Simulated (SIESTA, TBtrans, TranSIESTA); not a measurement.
# Transport through two Na(100) faces with their outer planes 3.7 Å apart, part 2 of 2

Aim: the current through two Na(100) faces with their outer planes 3.7 Å apart as the bias grows, with the potential solved under bias. The current runs along the third cell vector; the first and last atoms are layers of the leads.

SIESTA 5.4.2, TranSIESTA 5.4.2 and TBtrans 5.4.2; PBE, numerical atomic orbitals (SZP), PseudoDojo norm-conserving files converted to PSML; Green functions with half-infinite leads (the session's first sound run).

So far. Step 2 (Bulk run of the lead): SIESTA lists orbital radii in bohr. The longest on the lead's atoms, 8.81 bohr, is 4.66 Å, so two such orbitals overlap up to 9.32 Å; the nearest atoms of layers two apart are 10.91 Å apart. The projectors of the pseudopotentials let the Hamiltonian reach a little farther than the overlap. Step 3 (The junction at zero bias): The open region is not held to a fixed charge; it ends 0.0030 electron under neutrality, which is small.

## (4) Transmission at zero bias

This step: PBE, numerical atomic orbitals (SZP), PseudoDojo norm-conserving files converted to PSML; open system by non-equilibrium Green functions (TBtrans 5.4.2).

T(E) comes from the Green function of the saved Hamiltonian with both leads attached, energy by energy.

File TBT.fdf:

```
TS.Voltage 0 eV
%block TBT.k
  12 0 0 0.0
  0 12 0 0.0
  0 0 1 0.0
%endblock TBT.k
%block TBT.Contour.line
  from -1.02 eV to 1.02 eV
  delta 0.04 eV
  method mid-rule
%endblock TBT.Contour.line
TBT.T.Bulk true
TBT.DOS.Gf true
TBT.T.Eig 0
TBT.Elecs.Eta 0.0001 eV
%include DEV.fdf
```

Started as:

```sh
$ OMP_NUM_THREADS=1 mpirun -n 4 tbtrans TBT.fdf > main.tbt0.out
```

The log of the run:

```text
[set-up: chosen lines alone; mixer, timer, moment and ruler lines and repeats of a warning are left out throughout]
                           *  WELCOME TO TBtrans  *
reinit: Reading from file TBT.fdf
reinit: System Label: DEV
tbt: Number of transport k-points = 74
tbt: Electronic temperature (reference)             =  300.0000 K
tbt: No applied bias
tbt:           >> Electrodes <<
tbt: >> Left
tbt:   Chemical shift                               =    0.000000 eV
tbt:   Electronic temperature                       =  300.000000 K
tbt:   Electrode self-energy imaginary Eta          =  0.1000E-03 eV
tbt: >> Right
tbt:   Chemical shift                               =    0.000000 eV
tbt:   Electronic temperature                       =  300.000000 K
tbt:   Electrode self-energy imaginary Eta          =  0.1000E-03 eV
ts:              >> TBtrans contour <<
 Left principal cell is perfect!
 Right principal cell is perfect!
Region (4): [A]-device
  [ 5 -- 8 ]
  [ 1 -- 4 ]
  [ 5 -- 7 ]
  [ 9 -- 12 ]
  [ 6 -- 8 ]
Region (2): [TRI] device region
tbt: [memory] sum of electrode and sparse: 807.000 kB
tbt: Estimated file size of DEV.TBT.nc: 1.430 MB
[...]
Currents (ensure entire Fermi function window):
Left -> Right, V [V] / I [A]:  0.00000     V /  0.00000     A
Left -> Right, V [V] / P [W]:  0.00000     V /  0.00000     W
```

The job ended after 7 s (4 MPI ranks of Arm Neoverse V1, shared host; peak memory 0.16 GiB).

This step gave:

```yaml
transmission_at_the_fermi_level: 0.7452
open_channels_of_the_lead: 1.229
conductance: 0.7450 G₀
conductance_per_area: 3.27e14 S/m²
thermopower: -3.565 μV/K
```

One spin. Table of transmission by energy, zero at the Fermi level:

energy (eV), transmission and a bar from the least value:
```
   -1.000       0.41 
   -0.920       0.43 #
   -0.880       0.44 ##
   -0.800       0.47 ###
   -0.720       0.50 #####
   -0.640       0.53 ######
   -0.600       0.54 #######
   -0.520       0.57 ########
   -0.440       0.59 #########
   -0.360       0.62 ###########
   -0.320       0.63 ###########
   -0.240       0.66 #############
   -0.160       0.69 ##############
   -0.120       0.70 ###############
   -0.040       0.73 ################
    0.000       0.75 #################
    0.040       0.76 ##################
    0.120       0.79 ###################
    0.160       0.80 ####################
    0.240       0.83 #####################
    0.320       0.86 #######################
    0.360       0.87 ########################
    0.440       0.90 #########################
    0.520       0.93 ##########################
    0.600       0.96 ############################
    0.640       0.98 #############################
    0.720       1.00 ##############################
    0.800       0.97 ############################
    0.880       0.95 ###########################
    0.920       0.89 ########################
    1.000       0.87 #######################
```

At the mean Fermi level; k in fractions of b1, b2. Transmission by k, the first 40 of 74 rows:

```csv
k1,k2,weight,t
-0.4167,0,0.01389,0.8883
-0.3333,0,0.01389,0.8809
-0.25,0,0.01389,0.944
-0.1667,0,0.01389,0.97
-0.08333,0,0.01389,0.9802
0,0,0.006944,0.983
0.5,0,0.006944,1.007
-0.4167,0.08333,0.01389,0.8465
-0.3333,0.08333,0.01389,0.8693
-0.25,0.08333,0.01389,0.9368
-0.1667,0.08333,0.01389,0.9656
-0.08333,0.08333,0.01389,0.9771
0,0.08333,0.01389,0.9802
0.08333,0.08333,0.01389,0.9771
0.1667,0.08333,0.01389,0.9656
0.25,0.08333,0.01389,0.9368
0.3333,0.08333,0.01389,0.8693
0.4167,0.08333,0.01389,0.8465
0.5,0.08333,0.01389,0.9491
-0.4167,0.1667,0.01389,0.7153
-0.3333,0.1667,0.01389,0.831
-0.25,0.1667,0.01389,0.9121
-0.1667,0.1667,0.01389,0.9497
-0.08333,0.1667,0.01389,0.9656
0,0.1667,0.01389,0.97
0.08333,0.1667,0.01389,0.9656
0.1667,0.1667,0.01389,0.9497
0.25,0.1667,0.01389,0.9121
0.3333,0.1667,0.01389,0.831
0.4167,0.1667,0.01389,0.7153
0.5,0.1667,0.01389,0.7852
-0.4167,0.25,0.01389,0.5586
-0.3333,0.25,0.01389,0.7529
-0.25,0.25,0.01389,0.8595
-0.1667,0.25,0.01389,0.9121
-0.08333,0.25,0.01389,0.9368
0,0.25,0.01389,0.944
0.08333,0.25,0.01389,0.9368
0.1667,0.25,0.01389,0.9121
0.25,0.25,0.01389,0.8595
```

Mulliken DOS an atom, one spin over height of the atomic layer and energy from the Fermi level.

Ten even steps from '0' (0.152 states/eV) to '9' (0.335 states/eV), each cell a mean:
```
4884
5995
5995
4994
4884
3883
3773
2772
2772
2662
2662
2662
2552
1551
0440
0440
0440
0440
0330
0330
0220
0220
```
Columns: height of the atomic layer (Å) from 9.45 to 17.4 (not evenly spaced); rows upwards: energy from the Fermi level (eV) from -1 to 1.

One spin. Open channels of the lead against energy, zero at the Fermi level:

```csv
energy (eV),open channels of the lead
-1.000,0.840
-0.920,0.840
-0.800,0.951
-0.720,0.951
-0.600,1.01
-0.520,1.01
-0.440,1.01
-0.320,1.03
-0.240,1.12
-0.160,1.17
-0.040,1.23
0.000,1.23
0.040,1.23
0.160,1.28
0.240,1.28
0.320,1.28
0.440,1.34
0.520,1.37
0.600,1.48
0.720,1.48
0.800,1.46
0.920,1.33
1.000,1.27
```

One spin; device region. The density of states, device by energy, zero at the Fermi level; read off at these points:

energy (eV), density of states, device (states/eV) and a bar from the least value:
```
   -1.000       0.70 
   -0.920       0.71 
   -0.880       0.73 #
   -0.800       0.77 ####
   -0.720       0.79 #####
   -0.640       0.79 #####
   -0.600       0.79 #####
   -0.520       0.81 #######
   -0.440       0.81 #######
   -0.360       0.81 ######
   -0.320       0.81 ######
   -0.240       0.85 #########
   -0.160       0.88 ###########
   -0.120       0.91 #############
   -0.040       0.94 ###############
    0.000       0.95 ###############
    0.040       0.95 ###############
    0.120       0.95 ###############
    0.160       0.95 ###############
    0.240       0.97 #################
    0.320       0.97 #################
    0.360       1.00 ##################
    0.440       1.01 ###################
    0.520       1.02 ####################
    0.600       1.09 ########################
    0.640       1.11 #########################
    0.720       1.17 #############################
    0.760       1.19 ##############################
    0.800       1.14 ###########################
    0.840       1.19 ##############################
    0.880       1.16 ############################
    0.920       1.05 ######################
    0.960       1.14 ###########################
    1.000       1.01 ###################
```

The conductance is 0.745 G0. By hand: With G0 = 2e²/h = 77.48 µS, G = 0.745 × 77.48 µS = 57.7 µS, a resistance of 17.3 kΩ a cell. Mott's formula S = −(π²k²T/3e) d ln T/dE has the factor 7.33 µV/K × eV at 300 K; T(−0.05 eV) = 0.7269 and T(+0.05 eV) = 0.7631 give a slope of 0.485 per eV and S ≈ -3.56 µV/K, against -3.57 from the full integral. Per area that is a resistance of 0.00306 Ω µm², or 1.20 fΩ m² once the contact resistance of the lead's 1.229 channels (thermal mean) is taken off.

## (5) The open system under bias

This step: PBE, numerical atomic orbitals (SZP), PseudoDojo norm-conserving files converted to PSML; open system by non-equilibrium Green functions (TranSIESTA 5.4.2).

The lower lead's level is set to +0.125 eV and the upper one's to -0.125 eV. The run starts from the density of the voltage before, since a large jump in bias often fails to converge.

File DEV.fdf:

```
SystemLabel DEV
NumberOfAtoms 12
NumberOfSpecies 1
%block ChemicalSpeciesLabel
  1 11 Na
%endblock ChemicalSpeciesLabel
LatticeConstant 1.0 Ang
%block LatticeVectors
  4.200000 0.000000 0.000000
  0.000000 4.200000 0.000000
  0.000000 0.000000 26.800000
%endblock LatticeVectors
AtomicCoordinatesFormat Ang
%block AtomicCoordinatesAndAtomicSpecies
  0.000000 0.000000 1.050000 1
  2.100000 2.100000 3.150000 1
  0.000000 0.000000 5.250000 1
  2.100000 2.100000 7.350000 1
  0.000000 0.000000 9.450000 1
  2.100000 2.100000 11.550000 1
  0.000000 0.000000 15.250000 1
  2.100000 2.100000 17.350000 1
  0.000000 0.000000 19.450000 1
  2.100000 2.100000 21.550000 1
  0.000000 0.000000 23.650000 1
  2.100000 2.100000 25.750000 1
%endblock AtomicCoordinatesAndAtomicSpecies
XC.Functional GGA
XC.Authors PBE
PAO.BasisSize SZP
PAO.EnergyShift 0.01 Ry
PAO.SplitNorm 0.15
Mesh.Cutoff 300 Ry
ElectronicTemperature 300 K
Spin non-polarized
MaxSCFIterations 120
SCF.MustConverge true
SCF.DM.Tolerance 0.002
SCF.H.Tolerance 0.03 eV
TS.SCF.DM.Tolerance 0.0001
TS.SCF.H.Tolerance 3.675e-04 Ry
SCF.Mixer.Method Pulay
SCF.Mixer.Weight 0.05
SCF.Mixer.History 4
WriteMullikenPop 1
%block kgrid.MonkhorstPack
  6 0 0 0.0
  0 6 0 0.0
  0 0 2 0.0
%endblock kgrid.MonkhorstPack
%block TS.Elecs
  Left
  Right
%endblock TS.Elecs
%block TS.Elec.Left
  HS ELEC.TSHS
  DM-init bulk
  chemical-potential Left
  semi-inf-direction -A3
  electrode-position 1
  bulk true
  Eta 0.0001 eV
  Out-of-core true
  tbt.Out-of-core false
%endblock TS.Elec.Left
%block TS.Elec.Right
  HS ELEC.TSHS
  DM-init bulk
  chemical-potential Right
  semi-inf-direction +A3
  electrode-position end -1
  bulk true
  Eta 0.0001 eV
  Out-of-core true
  tbt.Out-of-core false
%endblock TS.Elec.Right
%block TS.ChemPots
  Left
  Right
%endblock TS.ChemPots
%block TS.ChemPot.Left
  mu V/2
  contour.eq
    begin
      C-Left
      T-Left
    end
%endblock TS.ChemPot.Left
%block TS.Contour.C-Left
  part circle
  from -80.0 eV + V/2 to -10 kT + V/2
  points 40
  method g-legendre
%endblock TS.Contour.C-Left
%block TS.Contour.T-Left
  part tail
  from prev to inf
  points 10
  method g-fermi
%endblock TS.Contour.T-Left
%block TS.ChemPot.Right
  mu -V/2
  contour.eq
    begin
      C-Right
      T-Right
    end
%endblock TS.ChemPot.Right
%block TS.Contour.C-Right
  part circle
  from -80.0 eV - V/2 to -10 kT - V/2
  points 40
  method g-legendre
%endblock TS.Contour.C-Right
%block TS.Contour.T-Right
  part tail
  from prev to inf
  points 10
  method g-fermi
%endblock TS.Contour.T-Right
TS.Elecs.Neglect.Principal true
TS.Contours.Eq.Pole 2.5 eV
%block TS.Contours.nEq
  neq
%endblock TS.Contours.nEq
%block TS.Contour.nEq.neq
  part line
  from -|V|/2 - 5 kT to |V|/2 + 5 kT
  delta 0.02 eV
  method mid-rule
%endblock TS.Contour.nEq.neq
Diag.ParallelOverK true
SaveElectrostaticPotential true
DM.UseSaveDM true
SolutionMethod transiesta
TS.Voltage 0.25 eV
TS.SCF.dQ.Converge false
TS.Contours.nEq.Eta 0.005 eV
```

Started as:

```sh
$ OMP_NUM_THREADS=1 mpirun -n 4 siesta DEV.fdf > main.scf0.25.out
```

The log of the run:

```text
[set-up: chosen lines alone; mixer, timer, moment and ruler lines and repeats of a warning are left out throughout]
                           *  WELCOME TO SIESTA  *
reinit: Reading from file DEV.fdf
reinit: System Label: DEV
Semicore shell(s) with  8 electrons included in the valence for Na
# WARNING: This information might be incomplete!
siesta: System type = bulk
initatomlists: Number of atoms, orbitals, and projectors:     12    96    96
redata: Spin configuration                          = none
redata: Mesh Cutoff                                 =   300.0000 Ry
redata: Max. number of SCF Iter                     =      120
Total number of electrons:   108.000000
siesta: k-grid: Number of k-points = 46
Electrode: Left has very few k-points in the semi-infinite direction, at least 20 is recommended.
ts: Voltage                                         =    0.2500 Volts
ts: Electronic temperature                          =  300.000000 K
ts: Solution method                                 =    BTD
ts:           >> Electrodes <<
ts: >> Left
ts:   Semi-infinite direction for electrode         = negative wrt. E3
ts:   Chemical shift                                =    0.125000 eV
ts:   Electronic temperature                        =  300.000000 K
ts:   Bulk H, S in electrode region                 =    T
ts: >> Right
ts:   Semi-infinite direction for electrode         = positive wrt. E3
ts:   Chemical shift                                =   -0.125000 eV
ts:   Electronic temperature                        =  300.000000 K
ts:   Bulk H, S in electrode region                 =    T
ts:            >> Residual contour <<
ts:    Number of poles                              =   16
ts:    Number of poles                              =   16
ts:          >> Equilibrium contour <<
ts:         >> non-Equilibrium contour <<
 Left principal cell is perfect!
 Right principal cell is perfect!
Attempting to read DM, EDM from TSDE file... Succeeded...
                     *  WELCOME TO TRANSIESTA  *
InitMesh: MESH = 48 x 48 x 288 = 663552
InitMesh: Mesh cutoff (required, used) =   300.000   319.167 Ry
[...]
transiesta: Charge distribution, target =    108.00000
Total charge                  [Q]  :    107.99676
Device                        [D]  :     35.75592
Left                          [E1] :    35.82265
Left                 / device [C1] :     0.20909
Right                         [E2] :    35.82265
Right                / device [C2] :     0.20910
Other                         [O]  :      0.17735
Excess charge                [dQ]  : -3.24088E-03
ts-q:         D        E1        C1        E2        C2         dQ
ts-q:    35.818    35.823     0.325    35.823    -0.268 -0.302E+00
[...]
iscf     Eharris(eV)        E_KS(eV)     FreeEng(eV)     dDmax    Ef(eV) dHmax(eV)
ts-scf:    1   -17737.703651   -17748.117026   -17748.117026  0.052448 -3.285090 13.251526
ts-q:    89.677    35.823  -107.636    35.823     0.448 -0.537E+02
ts-scf:    2    83240.097768     9661.095083     9661.095083 19.343012 -3.285090**********
[... further lines left out ...]
ts-scf:  118   -16577.956802   -17752.067243   -17752.067243 25.374870 -3.285090 21.794460
ts-q:    36.452    35.823     0.219    35.823     0.469  0.963E+00
ts-scf:  119   -17751.894116   -17752.008459   -17752.008459  0.002657 -3.285090 22.016228
ts-q:    36.451    35.823     0.219    35.823     0.469  0.962E+00
ts-scf:  120   -17752.028815   -17752.017545   -17752.017545  0.000488 -3.285090 22.008773
SCF_NOT_CONV: SCF did not converge in maximum number of steps (required).
[...]
Stopping Program from Node:    3
```

Elapsed: 2 min, on 4 MPI ranks; peak memory 0.84 GiB.

The run stopped without converging, so none of its numbers is a property of the system.

Under bias the cycle did not settle; smaller steps in voltage or gentler mixing are the usual cure. The sweep ends here.

## (6) What came out

```
conductance, first run : 0.745 G₀
```

**Reading.** The zero-bias conductance is 0.745 G0; for this first case no current-voltage curve was obtained, because fewer than two biased runs ended. The junction passes 61 % of what the lead's channels allow. The geometry stands as built, unrelaxed. The transverse mesh and the energy step were not refined, so the conductance is not shown to be converged. TranSIESTA warns that the electrodes have fewer than the 20 k-points along the current that it recommends.

[Logs are printed without paths, hosts, clocks, repeated set-up lines and the standing remarks that a program may print on its own settings, such as how far it seeks lower states.]

[Hosts, paths, dates, database ids (printed as entryN), source tags and the programs' standing remarks are cut or masked in the printed files.]

[The hand estimate by Mott's formula is printed only where it lies within 25 % of the full integral.]
